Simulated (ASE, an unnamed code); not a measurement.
# Molecular dynamics of random rock-salt alloy of CaS and PbS (64 atoms)

Aim: follow random rock-salt alloy of CaS and PbS (64 atoms) for a short time with forces from DFT, then look at structure and electrons in the last frame.

Main program and level: unnamed code; Kohn-Sham DFT, PBE, PAW (set soft_2), plane waves.

**1. The structure**

The cell holds 64 atoms: 28 Ca, 32 S and 4 Pb. Its edges and angles: a = 11.442 Å, b = 11.442 Å, c = 11.442 Å, α = 90.0°, β = 90.0°, γ = 90.0°. It derives from CaS (rock-salt) and PbS, repeated 2×2×2. Rock-salt CaS, 2 x 2 x 2 conventional cells, 4 of 32 Ca sites given to Pb at random (x = 0.125), lattice by Vegard's rule (a = 5.721 Å); not relaxed, displaced by a Gaussian of 0.02 Å.

Before any run, some limits are plain. The host structure and its lattice constant were typed by rule, without a check against the phase diagram. Only the Γ point is sampled, in a cell whose shortest periodic width is 11 Å. The levels lack spin–orbit coupling, which is large for the heavy elements here.

**2. Dynamics started at 300 K**

A Nosé–Hoover thermostat steers the temperature while disturbing the dynamics little. The time step is 2.0 fs.

input.yaml

```yaml
crystal:
  lattice:
    - [11.4416, 0.0, 0.0]
    - [0.0, 11.4416, 0.0]
    - [0.0, 0.0, 11.4416]
  atoms:
    - { symbol: Ca, position: [0.00097, 0.0046, 0.00049] }
    - { symbol: S, position: [0.25058, 0.0029, 0.99925] }
    - { symbol: Ca, position: [0.9997, 0.25124, 0.24902] }
    - { symbol: S, position: [0.25232, 0.2483, 0.2474] }
    - { symbol: Ca, position: [0.24917, 0.99898, 0.25243] }
    - { symbol: S, position: [0.99996, 0.99994, 0.24781] }
    - { symbol: Ca, position: [0.24803, 0.24854, 0.00027] }
    - { symbol: S, position: [0.00122, 0.24888, 0.00083] }
    - { symbol: Pb, position: [0.0023, 0.00012, 0.49934] }
    - { symbol: S, position: [0.24719, 0.99747, 0.49755] }
    - { symbol: Ca, position: [0.99839, 0.24932, 0.75013] }
    - { symbol: S, position: [0.24639, 0.24995, 0.74901] }
    - { symbol: Ca, position: [0.25041, 0.00166, 0.74646] }
    - { symbol: S, position: [0.99886, 0.99973, 0.74991] }
    - { symbol: Pb, position: [0.25173, 0.25073, 0.50043] }
    - { symbol: S, position: [0.00104, 0.25008, 0.50123] }
    - { symbol: Ca, position: [0.00042, 0.49682, 0.00131] }
    - { symbol: S, position: [0.24842, 0.50145, 0.99698] }
    - { symbol: Ca, position: [0.99686, 0.74816, 0.25052] }
    - { symbol: S, position: [0.25249, 0.74834, 0.25109] }
    - { symbol: Ca, position: [0.24894, 0.49907, 0.25164] }
    - { symbol: S, position: [0.00389, 0.4995, 0.25181] }
    - { symbol: Ca, position: [0.25043, 0.75165, 0.99923] }
    - { symbol: S, position: [0.99943, 0.75406, 0.00069] }
    - { symbol: Pb, position: [0.99776, 0.49968, 0.49692] }
    - { symbol: S, position: [0.25478, 0.49897, 0.50016] }
    - { symbol: Ca, position: [0.99892, 0.7496, 0.75232] }
    - { symbol: S, position: [0.24687, 0.75099, 0.7495] }
    - { symbol: Ca, position: [0.25066, 0.49862, 0.75006] }
    - { symbol: S, position: [0.99833, 0.49713, 0.74817] }
    - { symbol: Ca, position: [0.25008, 0.75087, 0.49926] }
    - { symbol: S, position: [0.9998, 0.75027, 0.50004] }
    - { symbol: Ca, position: [0.50176, 0.00125, 0.99953] }
    - { symbol: S, position: [0.74804, 0.99877, 0.99983] }
    - { symbol: Ca, position: [0.499, 0.24821, 0.25107] }
    - { symbol: S, position: [0.74997, 0.25117, 0.24881] }
    - { symbol: Ca, position: [0.74787, 0.00061, 0.25099] }
    - { symbol: S, position: [0.50005, 0.00103, 0.24816] }
    - { symbol: Ca, position: [0.7486, 0.2499, 0.00125] }
    - { symbol: S, position: [0.49836, 0.2511, 0.00214] }
    - { symbol: Ca, position: [0.50017, 0.9989, 0.49736] }
    - { symbol: S, position: [0.7515, 0.99783, 0.50092] }
    - { symbol: Ca, position: [0.49894, 0.24863, 0.75128] }
    - { symbol: S, position: [0.75263, 0.25098, 0.75201] }
    - { symbol: Ca, position: [0.7482, 0.00072, 0.75107] }
    - { symbol: S, position: [0.5003, 0.00048, 0.74825] }
    - { symbol: Ca, position: [0.7479, 0.25118, 0.49953] }
    - { symbol: S, position: [0.49783, 0.25045, 0.4988] }
    - { symbol: Ca, position: [0.50132, 0.49788, 0.9986] }
    - { symbol: S, position: [0.75094, 0.4999, 0.00088] }
    - { symbol: Ca, position: [0.50133, 0.75022, 0.25212] }
    - { symbol: S, position: [0.74848, 0.74964, 0.24859] }
    - { symbol: Ca, position: [0.74814, 0.49686, 0.24976] }
    - { symbol: S, position: [0.49613, 0.50338, 0.24812] }
    - { symbol: Ca, position: [0.75378, 0.74827, 0.003] }
    - { symbol: S, position: [0.49885, 0.75059, 0.00219] }
    - { symbol: Ca, position: [0.49972, 0.50084, 0.50089] }
    - { symbol: S, position: [0.75206, 0.49922, 0.49935] }
    - { symbol: Ca, position: [0.50237, 0.74969, 0.74988] }
    - { symbol: S, position: [0.75101, 0.74822, 0.74939] }
    - { symbol: Pb, position: [0.75254, 0.49988, 0.74777] }
    - { symbol: S, position: [0.50095, 0.50061, 0.74787] }
    - { symbol: Ca, position: [0.74893, 0.75227, 0.49997] }
    - { symbol: S, position: [0.50126, 0.7473, 0.50004] }
kpoints:
  mp_grid: { grid: [1, 1, 1] }
hamiltonian:
  xc: pbe
scf:
  occupations: { method: gaussian, width: 0.025 }
output:
  forces: true
md:
  timestep: 2.0
  n_steps: 109
  ensemble: nvt_nose_hoover
  temperature: 300
  initial_velocities: maxwell_boltzmann
  seed: 3439
```

Command:

```
$ dft run input.yaml --threads 4 --pin off --max-ram 8192MiB --backend cpu --events-out ev --progress --plain --runs-dir out
```

Numbers of over 12 decimals in the logs are rounded to 6 here.

Log:

```text
Warning: md: disabling space-group detection — thermal motion breaks the input geometry's symmetry, so no spatial operation reduces the k-mesh or symmetrises the density; time reversal is kept, so that k and −k are solved as one point where they differ and the mesh holds both, and exact exchange and, on two spinor components, a DFT+U term hold to it where the run has them: [...]
Engine: dft, aarch64-unknown-linux-gnu
Pseudopotentials: kind: paw
Pseudopotential: Ca, paw, valence charge 10, recommended cutoff 420 eV (normal), Ca.paw
Pseudopotential: S, paw, valence charge 6, recommended cutoff 420 eV (normal), S.paw
Pseudopotential: Pb, paw, valence charge 14, recommended cutoff 420 eV (normal), Pb.paw
[... 5 lines on functional and potentials left out ...]
Crystal: 64 atoms, lattice volume = 1497.822 Å³
Basis set: ecut = 420 eV, 29279 PW (Γ), exchange–correlation on 160×160×160 points (8 copies of the dense FFT grid, shifted against one another)
Bands: 328, of which v1, the nominal top of the filled ones, is band 264 counted from 1 (263 counted from 0)
Symmetry: 1 space group operations
k-points: 1
[... 7 lines on functional and potentials left out ...]
Initial density: superposition of atomic densities (neutral atoms: chi_scale 0, normalization atom), corrected by the library's trained network
Initial wavefunctions: pseudopotential atomic-orbital guess
Functional: x = pbe(κ = 0.804, μ = 0.219515), c = pbe(β = 0.066725)
SCF iter   1: F=—  HF=-127487.096201 eV  |F-HF|=—  |Δ(HF+E_count)|=         —  Δρ=2.28e-3  dr2=1.05e-1  ethr=1.77e-3  ⟨swp⟩=13.0  Hψ=1996  notcnv=0  defer=15
preconditioner: auto → Resta (q_TF=auto, 2.293 Å⁻¹)  ε∞=3.8  [insulator: Δε(μ)=1.703 eV  Ē_g=10.028 eV  σ=0.025 eV  W_gap=1.00  n_scr=304 (ndim 8)  ℏωp=16.7 eV  f_vac=0.000  D(μ)=0.00/eV (n_scr^D=0)  ε∞_Penn≈3.8]
SCF iter   2: F=—  HF=-127487.085340 eV  |F-HF|=—  |Δ(HF+E_count)|=   1.09e-2  Δρ=1.14e-3  dr2=1.96e-2  ethr=1.99e-5  ⟨swp⟩=2.0  Hψ=517  notcnv=0  defer=54
SCF iter   3: F=—  HF=-127487.084170 eV  |F-HF|=—  |Δ(HF+E_count)|=   1.17e-3  Δρ=3.22e-4  dr2=1.75e-3  ethr=3.72e-6  ⟨swp⟩=2.0  Hψ=402  notcnv=0  defer=54
SCF iter   4: F=—  HF=-127487.084292 eV  |F-HF|=—  |Δ(HF+E_count)|=   1.22e-4  Δρ=6.13e-5  dr2=9.03e-5  ethr=3.31e-7  ⟨swp⟩=2.0  Hψ=424  notcnv=0  defer=54
SCF iter   5: F=—  HF=-127487.088530 eV  |F-HF|=—  |Δ(HF+E_count)|=   4.24e-3  Δρ=2.19e-5  dr2=7.08e-6  ethr=1.71e-8  ⟨swp⟩=3.0  Hψ=535  notcnv=0  defer=54
SCF iter   6: F=—  HF=-127487.088641 eV  |F-HF|=—  |Δ(HF+E_count)|=   1.11e-4  Δρ=4.93e-6  dr2=6.70e-7  ethr=1.34e-9  ⟨swp⟩=2.0  Hψ=424  notcnv=0  defer=54
SCF iter   7: F=-127487.088642 eV  HF=-127487.088642 eV  |F-HF|=2.11e-8  |Δ(HF+E_count)|=   7.49e-8  Δρ=1.64e-6  dr2=5.15e-8  ethr=1.21e-11  ⟨swp⟩=6.0  Hψ=1160  notcnv=0
SCF 1 converged in 7 iterations: F = -127487.088642 eV  dr2 = 5.15e-8
  greatest PAW one-centre occupation: 0.995 electrons in one spin orbital (limit 2), on the Ca atom at site 56 (counted from 0), in its partial waves of l = 0
md step     0: t =     0.00 fs  T =   300.0 K  F+E_penalty+E_count = -127487.08864158 eV  E_kin = 2.443014 eV  conserved = -127484.64562760 eV  (7 SCF iters)
[... from here on, the SCF cycles and remarks between the steps are left out ...]
md step     1: t =     2.00 fs  T =   295.7 K  F+E_penalty+E_count = -127487.05392695 eV  E_kin = 2.408371 eV  conserved = -127484.64555905 eV  (6 SCF iters)
md step     2: t =     4.00 fs  T =   289.9 K  F+E_penalty+E_count = -127487.00594133 eV  E_kin = 2.360503 eV  conserved = -127484.64547328 eV  (6 SCF iters)
md step     3: t =     6.00 fs  T =   282.5 K  F+E_penalty+E_count = -127486.94609283 eV  E_kin = 2.300850 eV  conserved = -127484.64537259 eV  (6 SCF iters)
md step     4: t =     8.00 fs  T =   274.0 K  F+E_penalty+E_count = -127486.87603249 eV  E_kin = 2.231102 eV  conserved = -127484.64525903 eV  (6 SCF iters)
md step     5: t =    10.00 fs  T =   264.4 K  F+E_penalty+E_count = -127486.79761751 eV  E_kin = 2.153157 eV  conserved = -127484.64513415 eV  (3 SCF iters)
md step     6: t =    12.00 fs  T =   254.1 K  F+E_penalty+E_count = -127486.71287159 eV  E_kin = 2.069078 eV  conserved = -127484.64500150 eV  (3 SCF iters)
md step     7: t =    14.00 fs  T =   243.3 K  F+E_penalty+E_count = -127486.62394117 eV  E_kin = 1.981045 eV  conserved = -127484.64486532 eV  (3 SCF iters)
md step     8: t =    16.00 fs  T =   232.3 K  F+E_penalty+E_count = -127486.53304695 eV  E_kin = 1.891310 eV  conserved = -127484.64472862 eV  (3 SCF iters)
md step     9: t =    18.00 fs  T =   221.3 K  F+E_penalty+E_count = -127486.44242939 eV  E_kin = 1.802140 eV  conserved = -127484.64459393 eV  (3 SCF iters)
md step    10: t =    20.00 fs  T =   210.7 K  F+E_penalty+E_count = -127486.35428773 eV  E_kin = 1.715753 eV  conserved = -127484.64446384 eV  (6 SCF iters)
md step    11: t =    22.00 fs  T =   200.7 K  F+E_penalty+E_count = -127486.27071375 eV  E_kin = 1.634252 eV  conserved = -127484.64434222 eV  (2 SCF iters)
md step    12: t =    24.00 fs  T =   191.5 K  F+E_penalty+E_count = -127486.19362137 eV  E_kin = 1.559559 eV  conserved = -127484.64423548 eV  (3 SCF iters)
md step    13: t =    26.00 fs  T =   183.4 K  F+E_penalty+E_count = -127486.12467474 eV  E_kin = 1.493340 eV  conserved = -127484.64415040 eV  (2 SCF iters)
md step    14: t =    28.00 fs  T =   176.5 K  F+E_penalty+E_count = -127486.06522093 eV  E_kin = 1.436953 eV  conserved = -127484.64408914 eV  (3 SCF iters)
md step    15: t =    30.00 fs  T =   170.9 K  F+E_penalty+E_count = -127486.01622972 eV  E_kin = 1.391382 eV  conserved = -127484.64405275 eV  (2 SCF iters)
md step    16: t =    32.00 fs  T =   166.7 K  F+E_penalty+E_count = -127485.97824897 eV  E_kin = 1.357189 eV  conserved = -127484.64404416 eV  (2 SCF iters)
md step    17: t =    34.00 fs  T =   163.9 K  F+E_penalty+E_count = -127485.95137967 eV  E_kin = 1.334500 eV  conserved = -127484.64406404 eV  (3 SCF iters)
md step    18: t =    36.00 fs  T =   162.5 K  F+E_penalty+E_count = -127485.93527463 eV  E_kin = 1.323002 eV  conserved = -127484.64411042 eV  (2 SCF iters)
md step    19: t =    38.00 fs  T =   162.3 K  F+E_penalty+E_count = -127485.92916322 eV  E_kin = 1.321962 eV  conserved = -127484.64417979 eV  (2 SCF iters)
md step    20: t =    40.00 fs  T =   163.4 K  F+E_penalty+E_count = -127485.93190194 eV  E_kin = 1.330282 eV  conserved = -127484.64426728 eV  (6 SCF iters)
md step    21: t =    42.00 fs  T =   165.4 K  F+E_penalty+E_count = -127485.94204787 eV  E_kin = 1.346564 eV  conserved = -127484.64436687 eV  (2 SCF iters)
md step    22: t =    44.00 fs  T =   168.1 K  F+E_penalty+E_count = -127485.95794972 eV  E_kin = 1.369200 eV  conserved = -127484.64447219 eV  (3 SCF iters)
md step    23: t =    46.00 fs  T =   171.5 K  F+E_penalty+E_count = -127485.97784853 eV  E_kin = 1.396468 eV  conserved = -127484.64457662 eV  (3 SCF iters)
[...]
md step   102: t =   204.00 fs  T =   247.2 K  F+E_penalty+E_count = -127485.72203207 eV  E_kin = 2.013220 eV  conserved = -127484.64395276 eV  (3 SCF iters)
md step   103: t =   206.00 fs  T =   249.6 K  F+E_penalty+E_count = -127485.72818619 eV  E_kin = 2.032975 eV  conserved = -127484.64389132 eV  (2 SCF iters)
md step   104: t =   208.00 fs  T =   252.3 K  F+E_penalty+E_count = -127485.73615945 eV  E_kin = 2.054653 eV  conserved = -127484.64383495 eV  (3 SCF iters)
md step   105: t =   210.00 fs  T =   255.3 K  F+E_penalty+E_count = -127485.74664178 eV  E_kin = 2.078938 eV  conserved = -127484.64378878 eV  (2 SCF iters)
md step   106: t =   212.00 fs  T =   258.7 K  F+E_penalty+E_count = -127485.76014807 eV  E_kin = 2.106338 eV  conserved = -127484.64375932 eV  (3 SCF iters)
md step   107: t =   214.00 fs  T =   262.4 K  F+E_penalty+E_count = -127485.77693711 eV  E_kin = 2.137109 eV  conserved = -127484.64375208 eV  (2 SCF iters)
md step   108: t =   216.00 fs  T =   266.6 K  F+E_penalty+E_count = -127485.79694800 eV  E_kin = 2.171186 eV  conserved = -127484.64376956 eV  (2 SCF iters)
md step   109: t =   218.00 fs  T =   271.2 K  F+E_penalty+E_count = -127485.81976203 eV  E_kin = 2.208149 eV  conserved = -127484.64380874 eV  (6 SCF iters)
SCF converged after 6 iterations
Free energy (F): -127485.819762 eV
Harris-Foulkes:  -127485.819762 eV  (|F-HF|=1.53e-8)
Internal energy: -127485.819762 eV  (E = F + TS)
E sigma→0 (E₀):  -127485.819762 eV
Fermi energy:    7.693686 eV
--- Per-component energies (eV) ---
  E_band       = -3983.975205
  E_kinetic    = 12412.194410
  E_local      = -28209.050585  (includes V_loc(G=0)·N_el)
  E_nonlocal   = 4081.956115
  E_hartree    = 9604.088914
  E_xc         = -7888.366010
  E_vxc        = -8192.271265  (∫ρ·V_xc dr)
  E_paw        = -84855.766775  (= ΣΔE_a)
  E_vpaw       = -3284.982573  (= ΣTr[D̂ρ^β])
  E_aug_tail   = 0.000071  (compensation charges beyond the density's cutoff)
  E_ewald      = -32630.875902
  E_smearing   = -0.000000  (= −TS)
  E_closure    = 0.000000  (closes the sum)
  Σ components = -127485.819762   (vs F -127485.819762, Δ=0.00e0)
--- Forces (eV/Å), atoms counted from 1 ---
  atom   1  Ca    -0.19077232    -0.49928007    -0.16860033
  atom   2  S     -0.33539738     0.29552259    -0.29167341
  atom   3  Ca    -0.03978465    -0.28370907    -0.48647147
  atom   4  S      0.28486541     0.22439724     0.01254921
  atom   5  Ca     0.32359423     0.36498968    -0.45651009
  atom   6  S      0.26678100     0.02653871     0.71576604
  atom   7  Ca    -0.29585141    -0.13114890    -0.22895359
  atom   8  S     -0.15124795     0.44803321     0.00371950
  atom   9  Pb     0.12030550     0.18161723     0.13634424
  atom  10  S     -0.23470357    -0.17552077     0.62377616
  atom  11  Ca     0.30598383    -0.00702140     0.42278597
  atom  12  S      0.19298274     0.68649592    -0.26568863
  atom  13  Ca    -0.19632158     0.15323705     0.03586726
  atom  14  S     -0.35002063    -0.08884501    -0.67286476
[...]
atom  63  Ca    -0.18052183     0.07692094    -0.04370109
  atom  64  S     -0.14265456    -0.16992179    -0.03452186
  max |Σ_I F_I| component: 1.16e-4 eV/Å
--- MD trajectory: 109 steps, t = 0.0 → 218.0 fs ---
  final state: T = 271.2 K   F+E_penalty+E_count = -127485.81976203 eV   E_kin = 2.208149 eV
  conserved energy: peak-to-peak 1.876e-3 eV (2.930e-5 eV/atom) over 218.0 fs
```

Run time: 13 min. Hardware: 4 threads of Arm Neoverse V1, shared host; peak memory 1.8 GiB; 51 min of CPU time.

The program notes that it switched symmetry off.

The trajectory, sampled:

| time (fs) | T (K) | potential (meV/atom) | conserved (meV/atom) |
| --- | --- | --- | --- |
| 0.0 | 300 | 0.0 | 0.00 |
| 14.0 | 243 | 7.3 | 0.01 |
| 30.0 | 171 | 16.8 | 0.02 |
| 44.0 | 168 | 17.7 | 0.02 |
| 58.0 | 193 | 15.6 | 0.01 |
| 72.0 | 202 | 15.7 | 0.02 |
| 88.0 | 210 | 16.5 | 0.02 |
| 102.0 | 220 | 16.6 | 0.02 |
| 116.0 | 225 | 17.1 | 0.02 |
| 130.0 | 230 | 17.4 | 0.02 |
| 146.0 | 238 | 17.7 | 0.02 |
| 160.0 | 225 | 20.3 | 0.02 |
| 174.0 | 213 | 22.9 | 0.03 |
| 188.0 | 227 | 22.3 | 0.02 |
| 204.0 | 247 | 21.4 | 0.03 |
| 218.0 | 271 | 19.8 | 0.03 |

Mean square displacement from the first frame to the last: Ca 0.016 Å², S 0.030 Å², Pb 0.031 Å².

Mean square displacement against time lag:

| time lag (fs) | Ca (Å²) | Pb (Å²) | S (Å²) |
| --- | --- | --- | --- |
| 2.0 | 4.3e-5 | 1.4e-5 | 7.7e-5 |
| 6.0 | 3.8e-4 | 1.2e-4 | 6.8e-4 |
| 10.0 | 0.00105 | 3.4e-4 | 0.00188 |
| 14.0 | 0.00202 | 6.6e-4 | 0.00362 |
| 20.0 | 0.00397 | 0.00132 | 0.00714 |
| 24.0 | 0.00555 | 0.00188 | 0.00999 |
| 28.0 | 0.00732 | 0.00253 | 0.0132 |
| 32.0 | 0.00923 | 0.00325 | 0.0166 |
| 38.0 | 0.0123 | 0.00448 | 0.0219 |
| 42.0 | 0.0144 | 0.00537 | 0.0255 |
| 46.0 | 0.0165 | 0.00633 | 0.0290 |
| 50.0 | 0.0187 | 0.00733 | 0.0323 |
| 56.0 | 0.0218 | 0.00891 | 0.0368 |
| 60.0 | 0.0237 | 0.0100 | 0.0394 |
| 64.0 | 0.0256 | 0.0111 | 0.0415 |
| 68.0 | 0.0274 | 0.0123 | 0.0432 |
| 74.0 | 0.0298 | 0.0140 | 0.0448 |
| 78.0 | 0.0312 | 0.0151 | 0.0452 |
| 82.0 | 0.0324 | 0.0162 | 0.0452 |
| 86.0 | 0.0335 | 0.0173 | 0.0446 |
| 92.0 | 0.0348 | 0.0189 | 0.0431 |
| 96.0 | 0.0355 | 0.0199 | 0.0417 |
| 100.0 | 0.0360 | 0.0209 | 0.0400 |
| 104.0 | 0.0363 | 0.0218 | 0.0381 |
| 110.0 | 0.0366 | 0.0231 | 0.0351 |

Over the second half of 218 fs the temperature averages 232 K with swings of 14 K r.m.s. The conserved energy stays within 0.029 meV/atom, peak to peak. From first frame to last Pb has the largest mean square displacement, 0.031 Å² at the end; the farthest move is 0.30 Å. The mean temperature of 232 K lies well off the 300 K of the input, so the thermostat hasn't yet brought the run to equilibrium. The run spans 0.22 ps, too short for its means to be equilibrium values.

**3. Structure statistics late in the run**

The g(r) is a mean over the second half; what follows it is taken at the last frame.

Density 3.30 g/cm³, 23.40 Å³ an atom.

Mean of 15 frames. g(r), total and by pair (bins of 0.2 Å):

| r (Å) | total | S-S | S-Ca | S-Pb | Ca-Ca | Ca-Pb | Pb-Pb |
| --- | --- | --- | --- | --- | --- | --- | --- |
| 2.50 | 0.02 | 0.00 | 0.05 | 0.00 | 0.00 | 0.00 | 0.00 |
| 2.70 | 1.74 | 0.00 | 3.63 | 2.32 | 0.00 | 0.00 | 0.00 |
| 2.90 | 4.56 | 0.00 | 9.42 | 7.08 | 0.00 | 0.00 | 0.00 |
| 3.10 | 0.51 | 0.00 | 0.65 | 3.62 | 0.00 | 0.00 | 0.00 |
| 3.30 | 0.00 | 0.00 | 0.00 | 0.03 | 0.00 | 0.00 | 0.00 |
| 3.50 | 0.00 | 0.00 | 0.00 | 0.00 | 0.00 | 0.00 | 0.00 |
| 3.70 | 0.09 | 0.27 | 0.00 | 0.00 | 0.08 | 0.23 | 0.00 |
| 3.90 | 2.31 | 4.77 | 0.00 | 0.00 | 4.32 | 5.05 | 3.78 |
| 4.10 | 3.94 | 7.46 | 0.00 | 0.00 | 8.60 | 7.33 | 5.30 |
| 4.30 | 0.47 | 1.07 | 0.00 | 0.00 | 0.65 | 1.10 | 4.00 |
| 4.50 | 0.03 | 0.09 | 0.01 | 0.00 | 0.00 | 0.00 | 0.00 |
| 4.70 | 0.28 | 0.00 | 0.52 | 0.87 | 0.00 | 0.00 | 0.00 |
| 4.90 | 1.73 | 0.00 | 3.56 | 2.82 | 0.00 | 0.00 | 0.00 |
| 5.10 | 0.97 | 0.00 | 1.91 | 2.21 | 0.00 | 0.00 | 0.00 |
| 5.30 | 0.05 | 0.04 | 0.07 | 0.17 | 0.00 | 0.00 | 0.00 |
| 5.50 | 0.19 | 0.40 | 0.00 | 0.00 | 0.26 | 0.67 | 0.97 |
| 5.70 | 1.16 | 2.25 | 0.00 | 0.00 | 2.60 | 1.70 | 2.29 |
| 5.90 | 0.33 | 0.66 | 0.00 | 0.07 | 0.58 | 0.89 | 1.29 |
| 6.10 | 0.21 | 0.07 | 0.32 | 0.78 | 0.00 | 0.00 | 0.00 |
| 6.30 | 2.69 | 0.00 | 5.49 | 4.67 | 0.00 | 0.00 | 0.00 |
| 6.50 | 2.41 | 0.01 | 4.83 | 4.62 | 0.00 | 0.00 | 0.00 |
| 6.70 | 0.37 | 0.42 | 0.29 | 0.77 | 0.22 | 0.88 | 0.00 |
| 6.90 | 1.96 | 3.91 | 0.00 | 0.00 | 4.00 | 4.01 | 1.56 |
| 7.10 | 2.19 | 4.33 | 0.00 | 0.00 | 4.54 | 4.12 | 2.34 |
| 7.30 | 0.20 | 0.43 | 0.00 | 0.00 | 0.28 | 0.56 | 1.12 |
| 7.50 | 0.00 | 0.00 | 0.00 | 0.00 | 0.00 | 0.00 | 0.81 |
| 7.70 | 0.01 | 0.03 | 0.00 | 0.00 | 0.00 | 0.01 | 0.00 |
| 7.90 | 0.34 | 0.78 | 0.00 | 0.00 | 0.55 | 0.72 | 0.00 |

Bonds by pair of elements; cutoffs follow the first minimum of g(r), held within bounds set by covalent radii, and pairs that aren't listed don't count as bonded:

| pair A-B | cutoff (Å) | bonds | mean length (Å) | spread (Å) | shortest (Å) | B about A | A about B |
| --- | --- | --- | --- | --- | --- | --- | --- |
| S-Ca | 3.43 | 168 | 2.85 | 0.094 | 2.53 | 5.25 | 6 |
| S-Pb | 3.52 | 24 | 2.98 | 0.103 | 2.70 | 0.75 | 6 |

How many atoms have how many bonded neighbours:

| element | mean | 6 |
| --- | --- | --- |
| Ca | 6 | 28 |
| Pb | 6 | 4 |
| S | 6 | 32 |

Bond angles, per cent of each kind in bins of 5°:

| angle (°) | S-Ca-S | Ca-S-Ca | Ca-S-Pb | S-Pb-S |
| --- | --- | --- | --- | --- |
| 80–85 | 5.2 | 2.7 | 13.5 | 5.0 |
| 85–90 | 36.7 | 29.6 | 49.0 | 40.0 |
| 90–95 | 31.7 | 40.5 | 15.4 | 30.0 |
| 95–100 | 6.2 | 7.1 | 2.9 | 5.0 |
| 100–105 | 0.2 | 0.0 | 0.0 | 0.0 |
| 105–110 | 0.0 | 0.0 | 0.0 | 0.0 |
| 110–115 | 0.0 | 0.0 | 0.0 | 0.0 |
| 115–120 | 0.0 | 0.0 | 0.0 | 0.0 |
| 120–125 | 0.0 | 0.0 | 0.0 | 0.0 |
| 125–130 | 0.0 | 0.0 | 0.0 | 0.0 |
| 130–135 | 0.0 | 0.0 | 0.0 | 0.0 |
| 135–140 | 0.0 | 0.0 | 0.0 | 0.0 |
| 140–145 | 0.0 | 0.0 | 0.0 | 0.0 |
| 145–150 | 0.0 | 0.0 | 0.0 | 0.0 |
| 150–155 | 0.0 | 0.0 | 0.0 | 0.0 |
| 155–160 | 0.0 | 0.0 | 0.0 | 0.0 |
| 160–165 | 0.5 | 0.0 | 0.0 | 0.0 |
| 165–170 | 0.2 | 1.9 | 0.0 | 0.0 |
| 170–175 | 9.8 | 10.3 | 5.8 | 5.0 |
| 175–180 | 9.5 | 7.9 | 13.5 | 15.0 |

Bond angles (no mean is given where the spread exceeds 20°):

| angle | count | mean (°) | spread (°) |
| --- | --- | --- | --- |
| S-Ca-S | 420 | - | - |
| Ca-S-Ca | 368 | - | - |
| Ca-S-Pb | 104 | - | - |
| S-Pb-S | 60 | - | - |
| Pb-S-Pb | 8 | - | - |

For some of the pairs, g(r) has its first main peak near 4.02 Å (S-S), 2.84 Å (S-Ca), 3.02 Å (S-Pb), 4.04 Å (Ca-Ca) and 4.02 Å (Ca-Pb). By these cutoffs all Ca atoms have 6, all Pb atoms have 6 and all S atoms have 6 bonded neighbours.

[end of part 1 of 2]

[Logs are printed without paths, hosts, clocks, repeated set-up lines and the standing remarks that a program may print on its own settings, such as how far it seeks lower states.]

[Hosts, paths, dates, database ids (printed as entryN), source tags and the programs' standing remarks are cut or masked in the printed files.]
